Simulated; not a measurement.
# Random start for liquid SrI2 at 900 K (135 atoms): atom by atom

135 atoms (45 Sr, 90 I) packed at random in a cube at 4.01 g/cm³ and pushed apart as soft spheres, cations and anions kept from their own kind; a start for melting by ab initio MD, not an equilibrated structure. The density is the measured one of the melt at 900 K (4.0065 g/cm³).

Calculated values (Kohn-Sham DFT, PBE+D3(BJ), PAW (set soft_2, large core), plane waves; cutoff 420 eV, Γ point, fermi-dirac smearing of 0.116 eV; density 4.01 g/cm³) for the geometry as built.

Extended XYZ; positions in Å, forces in eV/Å:

```xyz
135
Lattice="18.535 0.000 0.000 0.000 18.535 0.000 0.000 0.000 18.535" Properties=species:S:1:pos:R:3:forces:R:3 pbc="T T T"
Sr 8.716 3.065 10.234 -0.123 0.894 -0.038
Sr 17.631 5.690 10.182 0.706 -0.387 0.532
Sr 10.506 17.317 0.858 -0.832 -0.159 -0.097
Sr 5.357 7.190 13.381 -0.739 -0.328 -1.005
Sr 10.986 1.554 14.539 0.348 -0.048 -0.827
Sr 7.787 10.417 13.622 -0.123 0.349 -0.474
Sr 15.484 11.926 14.575 0.074 -0.411 -0.445
Sr 18.212 8.052 1.832 -0.292 -0.145 1.382
Sr 13.376 15.425 13.947 -0.595 -0.049 -0.153
Sr 6.411 4.230 6.469 -0.517 0.311 0.803
Sr 7.327 5.532 16.691 -0.513 0.002 -0.123
Sr 17.486 9.791 8.582 0.537 0.342 -0.046
Sr 8.315 1.744 17.716 -0.969 -0.658 -0.030
Sr 9.186 17.580 9.897 0.079 -0.580 -0.523
Sr 13.388 10.425 9.259 -0.426 -0.482 -0.086
Sr 16.031 0.434 8.846 0.302 -0.023 -0.353
Sr 12.500 16.184 4.194 -0.291 -0.486 0.580
Sr 13.770 13.317 1.128 -0.332 -0.786 0.774
Sr 17.410 15.485 14.563 0.741 0.454 -0.040
Sr 13.236 6.139 9.826 -0.436 -0.301 -0.278
Sr 4.569 1.390 8.686 -0.495 -0.169 -0.414
Sr 6.946 13.935 9.665 -0.317 -0.645 -0.384
Sr 1.516 16.967 9.682 -0.313 -0.500 -1.009
Sr 17.827 12.414 18.073 1.090 0.320 1.101
Sr 15.518 0.220 13.076 0.168 0.875 0.086
Sr 3.180 9.705 9.667 0.361 0.278 -0.130
Sr 3.365 8.200 0.174 -0.634 0.020 -0.278
Sr 1.961 3.046 17.526 -0.027 -0.275 -0.350
Sr 5.069 6.607 3.481 -0.354 0.465 0.714
Sr 7.688 2.201 3.199 -0.584 -1.248 -0.373
Sr 17.877 8.915 15.830 0.750 -0.566 -0.759
Sr 2.985 12.257 5.081 0.227 0.171 -0.472
Sr 16.275 18.347 2.684 1.309 0.613 0.377
Sr 13.837 1.009 18.220 0.790 1.357 -0.231
Sr 2.870 14.579 13.637 1.003 -0.416 0.301
Sr 2.501 17.679 1.651 0.598 -0.295 0.229
Sr 11.019 7.443 17.245 -0.238 0.560 0.243
Sr 6.848 10.261 0.203 0.968 1.227 0.696
Sr 13.084 8.125 2.726 -0.252 0.078 0.737
Sr 13.030 1.782 5.662 0.021 0.720 0.197
Sr 12.757 14.077 7.637 -0.158 0.217 -0.439
Sr 14.095 6.401 14.831 0.517 -0.041 -0.607
Sr 3.606 1.036 13.284 -0.362 0.113 1.074
Sr 8.734 7.539 6.629 -0.067 1.358 0.480
Sr 11.580 11.825 13.512 -0.639 -0.440 -0.272
I 11.318 13.611 16.242 0.608 0.172 -0.290
I 15.603 3.689 1.414 -0.161 -0.980 -0.189
I 14.070 8.563 11.862 0.086 -0.251 -0.151
I 8.311 17.091 16.976 0.481 0.581 0.476
I 0.771 3.341 14.491 0.198 -0.218 0.275
I 10.417 13.697 4.624 1.053 0.752 0.232
I 2.367 7.789 12.193 0.769 0.038 0.011
I 6.348 13.547 3.707 -0.405 -0.015 -0.045
I 14.280 3.346 8.250 0.254 -0.574 -0.130
I 3.612 17.184 7.177 0.294 0.695 0.520
I 2.663 11.603 0.487 0.090 -1.020 -0.050
I 11.809 8.080 7.610 0.167 -0.179 0.303
I 5.362 4.600 0.913 0.303 0.263 -0.214
I 14.472 3.397 16.074 -0.481 -0.391 -0.273
I 12.269 1.661 2.482 -0.121 -0.290 -0.139
I 10.221 10.666 1.950 0.497 -0.390 -0.364
I 15.561 12.245 7.592 -0.432 -0.160 0.278
I 10.174 14.473 9.606 0.464 0.112 0.181
I 6.531 0.849 11.249 -0.114 -0.261 0.101
I 1.303 14.468 16.508 -0.531 0.151 -0.354
I 18.163 10.717 11.647 -0.308 -0.242 -0.171
I 15.723 7.113 7.935 -0.110 0.163 0.343
I 15.404 3.353 12.137 0.313 0.212 -0.341
I 5.500 8.200 7.228 0.509 -0.658 -0.187
I 14.880 10.241 0.990 0.316 0.328 -0.360
I 1.092 12.121 7.747 0.079 -0.531 0.213
I 5.791 4.501 9.671 0.169 -0.291 -0.609
I 14.902 15.927 9.276 -0.157 0.110 0.177
I 8.482 13.588 13.208 0.517 -0.456 -0.072
I 12.829 0.353 11.217 0.174 -0.247 0.534
I 10.446 10.587 10.702 0.294 0.281 0.282
I 11.449 17.876 7.551 0.292 0.086 -0.324
I 4.651 3.459 15.632 0.583 0.333 -0.178
I 13.109 10.669 4.785 0.039 -0.381 -0.034
I 18.156 11.267 3.134 -0.051 -0.254 -0.541
I 18.313 15.892 7.100 -0.118 0.155 0.333
I 15.921 6.895 17.503 0.128 0.196 0.163
I 5.422 16.801 14.159 -0.584 0.352 -0.289
I 11.980 5.465 1.134 -0.068 0.585 -0.384
I 8.561 5.215 4.207 -0.419 -0.094 -0.119
I 13.840 16.671 1.249 -0.401 -0.217 -0.232
I 4.108 15.214 10.676 -0.178 0.195 0.060
I 5.530 17.506 3.631 0.273 0.572 -0.071
I 9.557 17.599 3.985 -0.032 0.288 -0.548
I 12.250 17.548 16.169 -0.088 0.409 0.147
I 0.605 1.177 8.146 -0.177 0.190 0.157
I 0.086 0.198 12.037 -0.255 -0.055 0.223
I 1.397 5.325 1.272 0.242 0.744 0.103
I 7.939 13.372 18.526 -0.089 -0.226 0.156
I 15.265 14.223 16.895 0.123 -0.202 -0.131
I 2.638 8.786 4.190 0.056 -0.131 -0.772
I 7.380 15.723 6.958 0.188 0.154 0.961
I 5.230 13.004 15.544 -0.094 -0.165 -0.116
I 7.282 8.070 10.859 -0.273 0.171 0.741
I 10.385 4.294 7.701 -0.359 0.140 -0.010
I 0.007 1.015 0.654 -0.165 -0.024 -0.135
I 13.981 5.514 4.651 -0.389 0.007 -0.026
I 10.494 7.675 13.535 0.188 0.140 0.753
I 1.889 6.878 16.105 0.091 0.108 0.553
I 5.131 12.217 7.552 -0.185 -0.171 0.166
I 13.263 9.753 15.802 0.296 0.061 -0.207
I 4.392 15.262 0.462 -0.127 0.052 0.079
I 17.969 6.327 4.663 -0.177 0.479 -0.588
I 8.388 7.277 0.713 -0.133 -0.228 -0.580
I 17.244 6.683 13.522 -0.474 0.117 0.017
I 3.326 5.099 5.804 0.892 -0.524 -0.083
I 5.219 0.668 18.507 0.545 0.434 0.005
I 7.812 1.183 7.425 -0.448 0.404 -0.122
I 15.236 14.015 3.969 -0.813 0.406 -0.207
I 6.574 9.512 3.555 -0.141 -0.388 -0.578
I 1.906 10.766 14.990 -0.734 0.160 0.233
I 3.039 2.109 3.096 0.283 -0.199 0.029
I 5.324 11.502 11.731 -0.273 -0.167 -0.084
I 10.564 4.443 16.019 -0.460 -0.328 0.236
I 17.767 2.153 4.467 -0.514 -0.438 -0.040
I 2.171 18.383 15.976 -0.009 0.051 -0.241
I 9.560 17.488 13.147 0.130 0.325 -0.113
I 14.562 12.563 11.500 -0.631 0.287 0.609
I 2.205 15.220 3.931 -0.036 -0.169 0.057
I 15.010 17.711 5.635 -0.174 0.223 0.030
I 16.260 18.081 16.191 -0.005 0.001 -0.199
I 18.343 14.751 11.383 0.145 -0.092 0.903
I 1.202 7.430 8.336 -0.131 0.302 0.002
I 8.873 10.790 6.978 0.104 -0.412 -0.041
I 7.628 4.833 13.261 -0.172 -0.114 0.445
I 9.283 10.125 16.518 -0.002 0.053 -0.304
I 5.350 8.974 16.128 0.234 -0.438 -0.096
I 1.894 4.065 10.671 0.125 -0.386 -0.059
I 11.414 4.182 11.712 -0.191 -0.334 0.310
I 17.749 15.626 1.237 -0.170 -0.033 -0.078
```

Only the Γ point is sampled, in a cell whose shortest periodic width is 19 Å.

The r.m.s. force component is 0.430 eV/Å; the longest force, 1.71 eV/Å, acts on Sr38.

Cost of the run (SCF, PBE+D3(BJ), SrI2, 135 atoms, k-mesh 1×1×1, cutoff 420 eV): 4.1 s of wall time on 1 × NVIDIA GB200 with 32 threads of Arm Neoverse V2, shared host.

[Logs are printed without paths, hosts, clocks, repeated set-up lines and the standing remarks that a program may print on its own settings, such as how far it seeks lower states.]

[Hosts, paths, dates, database ids (printed as entryN), source tags and the programs' standing remarks are cut or masked in the printed files.]
